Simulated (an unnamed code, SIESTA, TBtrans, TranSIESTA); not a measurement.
# Green-function transport: 2 layers of Ca in Na(110), on the host's in-plane sites, part 4 of 5

A study of how the conductance of 2 layers of Ca in Na(110), on the host's in-plane sites changes with the level of theory. The current runs along the third cell vector; the first and last atoms are layers of the leads.

SIESTA 5.4.2, TranSIESTA 5.4.2, TBtrans 5.4.2 and the unnamed code; PBE, numerical atomic orbitals (DZP), PseudoDojo norm-conserving files converted to PSML; other levels are named step by step (the session's first sound run).

So far, transmission at the Fermi level: step 4 (transmission at zero bias, case PBE, DZP) 0.726; step 5 (the same cell by plane waves, PBE) 0.734; step 7 (T(E) at 0 V, case basis SZ) 0.265; step 9 (transmission at zero bias, case basis TZP, energy shift 0.002 Ry) 0.731; step 11 (T(E) at 0 V, case basis TZP) 0.732.

### 13. T(E) at 0 V, case periodic cell

This step: PBE, numerical atomic orbitals (DZP), PseudoDojo norm-conserving files converted to PSML; Hamiltonian of the periodic cell between leads' self-energies (TBtrans 5.4.2).

The input, TBT.fdf:

```
TS.Voltage 0 eV
TBT.HS DEV.TSHS
%block TBT.k
  12 0 0 0.0
  0 14 0 0.0
  0 0 1 0.0
%endblock TBT.k
%block TBT.Contour.line
  from -1.02 eV to 1.02 eV
  delta 0.04 eV
  method mid-rule
%endblock TBT.Contour.line
TBT.T.Bulk true
TBT.DOS.Gf true
TBT.T.Eig 0
TBT.Elecs.Eta 0.0001 eV
%include DEV.fdf
```

Launch:

```console
> OMP_NUM_THREADS=1 mpirun -n 4 tbtrans TBT.fdf > periodic.tbt0.out
```

What it wrote:

```text
[set-up: chosen lines alone; mixer, timer, moment and ruler lines and repeats of a warning are left out throughout]
                           *  WELCOME TO TBtrans  *
reinit: Reading from file TBT.fdf
reinit: System Label: DEV
tbt: Number of transport k-points = 86
tbt: Electronic temperature (reference)             =  300.0000 K
tbt: No applied bias
tbt:           >> Electrodes <<
tbt: >> Left
tbt:   Chemical shift                               =    0.000000 eV
tbt:   Electronic temperature                       =  300.000000 K
[...]
tbt:   Chemical shift                               =    0.000000 eV
tbt:   Electronic temperature                       =  300.000000 K
tbt:   Electrode self-energy imaginary Eta          =  0.1000E-03 eV
ts:              >> TBtrans contour <<
 Left principal cell is perfect!
 Right principal cell is perfect!
Region (6): [A]-device
  [ 5 -- 10 ]
  [ 1 -- 4 ]
  [ 5 -- 6 ]
  [ 11 -- 14 ]
  [ 9 -- 10 ]
Region (4): [TRI] device region
tbt: Estimated file size of DEV.TBT.nc: 2.165 MB
[...]
Currents (ensure entire Fermi function window):
Left -> Right, V [V] / I [A]:  0.00000     V /  0.00000     A
Left -> Right, V [V] / P [W]:  0.00000     V /  0.00000     W
```

One spin. Transmission against energy, zero at the Fermi level:

| energy (eV) | transmission |
| --- | --- |
| -1.000 | 0.490 |
| -0.960 | 0.502 |
| -0.880 | 0.528 |
| -0.840 | 0.539 |
| -0.800 | 0.548 |
| -0.720 | 0.564 |
| -0.680 | 0.573 |
| -0.640 | 0.582 |
| -0.560 | 0.602 |
| -0.520 | 0.609 |
| -0.440 | 0.636 |
| -0.400 | 0.643 |
| -0.360 | 0.651 |
| -0.280 | 0.669 |
| -0.240 | 0.677 |
| -0.200 | 0.679 |
| -0.120 | 0.703 |
| -0.080 | 0.705 |
| -0.040 | 0.712 |
| 0.000 | 0.726 |
| 0.040 | 0.743 |
| 0.080 | 0.751 |
| 0.120 | 0.771 |
| 0.200 | 0.770 |
| 0.240 | 0.773 |
| 0.280 | 0.757 |
| 0.360 | 0.770 |
| 0.400 | 0.782 |
| 0.440 | 0.776 |
| 0.520 | 0.786 |
| 0.560 | 0.784 |
| 0.640 | 0.793 |
| 0.680 | 0.788 |
| 0.720 | 0.789 |
| 0.800 | 0.770 |
| 0.840 | 0.751 |
| 0.880 | 0.727 |
| 0.960 | 0.672 |
| 1.000 | 0.652 |

The conductance is 0.727 G0, within 0.5 % of that of the case PBE, DZP. Per area that is a resistance of 0.00221 Ω µm², or 0.345 fΩ m² once the contact resistance of the lead's 0.8617 channels (thermal mean) is taken off.

### 14. The ladder of levels

This step: transmission of one junction over levels of basis, functional and code, with cost (SIESTA post-processed).

The levels are set side by side. They share one geometry, unless a row names other leads, so they differ by the settings that each row names.

Times from shared hosts. Ladder, by row:

| level | program | T at E_F, sum over listed spins | conductance (G0) | r.m.s. of T(E) from the first row | core-minutes, all zero-bias steps |
| --- | --- | --- | --- | --- | --- |
| plane waves | unnamed code | 0.7342 | - | 0 | 13.27 |
| PBE, DZP | TBtrans | 0.7265 | 0.7275 | 0.05751 | - |
| basis SZ | TBtrans | 0.2649 | 0.2648 | 0.4289 | - |
| basis TZP, energy shift 0.002 Ry | TBtrans | 0.7312 | 0.7342 | 0.06337 | - |
| basis TZP | TBtrans | 0.7323 | 0.7344 | 0.06581 | - |
| periodic cell | TBtrans | 0.7261 | 0.7273 | 0.05688 | - |

1e-10 stands for smaller values and for energies where a level's lead has no channel. The transmission by energy, zero at the Fermi level:

| energy (eV) | plane waves | PBE, DZP | basis SZ | basis TZP, energy shift 0.002 Ry | basis TZP | periodic cell |
| --- | --- | --- | --- | --- | --- | --- |
| -1.000 | 0.529 | 0.491 | 0.273 | 0.495 | 0.492 | 0.490 |
| -0.920 | 0.558 | 0.514 | 0.276 | 0.519 | 0.516 | 0.514 |
| -0.800 | 0.588 | 0.548 | 0.280 | 0.552 | 0.551 | 0.548 |
| -0.680 | 0.611 | 0.574 | 0.283 | 0.577 | 0.577 | 0.573 |
| -0.600 | 0.634 | 0.593 | 0.284 | 0.597 | 0.596 | 0.592 |
| -0.520 | 0.652 | 0.610 | 0.284 | 0.612 | 0.613 | 0.609 |
| -0.400 | 0.674 | 0.644 | 0.282 | 0.647 | 0.646 | 0.643 |
| -0.280 | 0.697 | 0.669 | 0.278 | 0.673 | 0.673 | 0.669 |
| -0.200 | 0.719 | 0.679 | 0.275 | 0.685 | 0.684 | 0.679 |
| -0.120 | 0.720 | 0.704 | 0.271 | 0.706 | 0.709 | 0.703 |
| 0.000 | 0.734 | 0.726 | 0.265 | 0.731 | 0.732 | 0.726 |
| 0.040 | 0.743 | 0.743 | 0.263 | 0.749 | 0.749 | 0.743 |
| 0.120 | 0.690 | 0.771 | 0.258 | 0.782 | 0.776 | 0.771 |
| 0.200 | 0.691 | 0.771 | 0.252 | 0.778 | 0.780 | 0.770 |
| 0.280 | 0.656 | 0.758 | 0.246 | 0.765 | 0.770 | 0.757 |
| 0.400 | 0.666 | 0.784 | 0.236 | 0.793 | 0.798 | 0.782 |
| 0.520 | 0.725 | 0.786 | 0.227 | 0.804 | 0.800 | 0.786 |
| 0.600 | 0.789 | 0.795 | 0.221 | 0.801 | 0.812 | 0.793 |
| 0.680 | 0.791 | 0.791 | 0.214 | 0.808 | 0.813 | 0.788 |
| 0.720 | 0.803 | 0.791 | 0.211 | 0.807 | 0.815 | 0.789 |
| 0.800 | 0.749 | 0.773 | 0.205 | 0.784 | 0.800 | 0.770 |
| 0.920 | 0.621 | 0.708 | 0.196 | 0.732 | 0.739 | 0.707 |
| 1.000 | 0.558 | 0.652 | 0.191 | 0.677 | 0.677 | 0.652 |

### 15. The electrode run with other settings

This step: PBE0 asked for; the program keeps three quarters of PBE exchange and adds no exact exchange, numerical atomic orbitals (DZP), PseudoDojo norm-conserving files converted to PSML; periodic bulk run (SIESTA 5.4.2).

System of this step: principal layer of the lead. The cell holds 4 atoms: 4 Na. Cell: a = 4.200 Å, b = 3.637 Å, c = 11.879 Å, α = 90.0°, β = 90.0°, γ = 54.7°. The structure's axis is c.

The input, ELEC.fdf:

```
SystemLabel ELEC
NumberOfAtoms 4
NumberOfSpecies 2
%block ChemicalSpeciesLabel
  1 11 Na
  2 20 Ca
%endblock ChemicalSpeciesLabel
LatticeConstant 1.0 Ang
%block LatticeVectors
  4.200000 0.000000 0.000000
  2.100000 2.969848 0.000000
  0.000000 0.000000 11.879394
%endblock LatticeVectors
AtomicCoordinatesFormat Ang
%block AtomicCoordinatesAndAtomicSpecies
  0.000000 0.000000 1.484924 1
  2.100000 0.000000 4.454773 1
  0.000000 0.000000 7.424621 1
  2.100000 0.000000 10.394470 1
%endblock AtomicCoordinatesAndAtomicSpecies
XC.Functional GGA
XC.Authors PBE0
PAO.BasisSize DZP
PAO.EnergyShift 0.01 Ry
PAO.SplitNorm 0.15
Mesh.Cutoff 300 Ry
ElectronicTemperature 300 K
Spin non-polarized
MaxSCFIterations 100
SCF.MustConverge true
SCF.DM.Tolerance 0.0001
SCF.H.Tolerance 0.001 eV
SCF.Mixer.Method Pulay
SCF.Mixer.Weight 0.05
SCF.Mixer.History 10
WriteMullikenPop 1
%block kgrid.MonkhorstPack
  6 0 0 0.0
  0 8 0 0.0
  0 0 8 0.0
%endblock kgrid.MonkhorstPack
Diag.ParallelOverK true
TS.HS.Save true
TS.DE.Save true
```

Launch:

```console
> OMP_NUM_THREADS=1 mpirun -n 4 siesta ELEC.fdf > dzp.v0.lead.out
```

What it wrote:

```text
[set-up: chosen lines alone; mixer, timer, moment and ruler lines and repeats of a warning are left out throughout]
                           *  WELCOME TO SIESTA  *
reinit: Reading from file ELEC.fdf
reinit: System Label: ELEC
Semicore shell(s) with  8 electrons included in the valence for Na
Semicore shell(s) with  8 electrons included in the valence for Ca
%block PAO.Basis                 # Define Basis set
# WARNING: This information might be incomplete!
Na                    4                    # Species label, number of l-shells
 n=2   0   1                         # n, l, Nzeta
   2.609
   1.000
 n=3   0   2                         # n, l, Nzeta
   8.808      6.635
   1.000      1.000
 n=2   1   1                         # n, l, Nzeta
   3.003
   1.000
 n=3   1   1                         # n, l, Nzeta
   8.808
   1.000
Ca                    4                    # Species label, number of l-shells
 n=3   0   1                         # n, l, Nzeta
   3.189
   1.000
 n=4   0   2                         # n, l, Nzeta
   8.412      6.393
   1.000      1.000
 n=3   1   1                         # n, l, Nzeta
   3.626
   1.000
 n=4   1   1                         # n, l, Nzeta
   8.412
   1.000
%endblock PAO.Basis
siesta: System type = bulk
initatomlists: Number of atoms, orbitals, and projectors:      4    36    32
redata: Spin configuration                          = none
redata: Mesh Cutoff                                 =   300.0000 Ry
redata: Max. number of SCF Iter                     =      100
Total number of electrons:    36.000000
siesta: k-grid: Number of k-points = 223
Attempting to read DM from file... Failed...
InitMesh: MESH = 40 x 36 x 144 = 207360
InitMesh: Mesh cutoff (required, used) =   300.000   330.900 Ry
[...]
iscf     Eharris(eV)        E_KS(eV)     FreeEng(eV)     dDmax    Ef(eV) dHmax(eV)
   scf:    1    -4799.126281    -4796.791710    -4796.796191  0.602471 -1.798440  4.039494
   scf:    2    -4796.901290    -4796.846745    -4796.851225  0.010836 -1.807797  3.768184
   scf:    3    -4797.460230    -4797.189804    -4797.194271  0.127798 -1.926625  0.121107
   scf:    4    -4797.184403    -4797.187243    -4797.191712  0.007547 -1.918753  0.368686
   scf:    5    -4797.192325    -4797.190094    -4797.194561  0.011089 -1.932303  0.005965
mix: Pulay -- inversion failed, > SVD [rank/size] 2 / 4
   scf:    6    -4797.190096    -4797.190095    -4797.194562  0.000174 -1.932122  0.000153
   scf:    7    -4797.190095    -4797.190095    -4797.194562  0.000005 -1.932116  0.000005
SCF Convergence by DM+H criterion
max |DM_out - DM_in|         :     0.0000046557
max |H_out - H_in|      (eV) :     0.0000048568
SCF cycle converged after 7 iterations
[...]
siesta: E_KS(eV) =            -4797.1901
[...]
Max    0.000004    constrained
[...]
siesta: Final energy (eV):
siesta:  Band Struct. =    -946.742734
siesta:       Kinetic =    2991.579579
siesta:       Hartree =    2176.584259
siesta:         Edftu =       0.000000
siesta:       Eso     =       0.000000
siesta:    Ext. field =       0.000000
siesta:         Exch. =    -525.044698
siesta:         Corr. =     -40.196904
siesta:     Bulk bias =       0.000000
siesta:   Exch.-corr. =    -565.241602
siesta:  Ion-electron =   -7558.524605
siesta:       Ion-ion =   -1841.587726
siesta:       Ekinion =       0.000000
siesta: D3 dispersion =       0.000000
siesta:         Total =   -4797.190095
siesta:         Fermi =      -1.932116
[...]
WARNING: BASIS_ENTHALPY and BASIS_HARRIS_ENTHALPY files are deprecated. They will be removed in future releases.
[...]
Mulliken Atomic Populations:
Atom #   charge [q] valence [e]  Species
     1    -0.000000    9.000000  Na
     2     0.000000    9.000000  Na
     3    -0.000000    9.000000  Na
     4     0.000000    9.000000  Na
--------------------
 Total     0.000000
[...]
Job completed
Job completed
```

The run finished. A setting was moved off its sound value on purpose, so it serves as a test and not as the result.

The fault put into the input: a hybrid functional that the program lacks (xc = "PBE0").

The program accepts the name PBE0 as a GGA: it keeps three quarters of PBE's exchange and adds no exact exchange, so the exchange is simply too weak. A semilocal functional has to be chosen.

(Continued in part 5 of 5.)

[Logs are printed without paths, hosts, clocks, repeated set-up lines and the standing remarks that a program may print on its own settings, such as how far it seeks lower states.]

[Hosts, paths, dates, database ids (printed as entryN), source tags and the programs' standing remarks are cut or masked in the printed files.]

[The hand estimate by Mott's formula is printed only where it lies within 25 % of the full integral.]
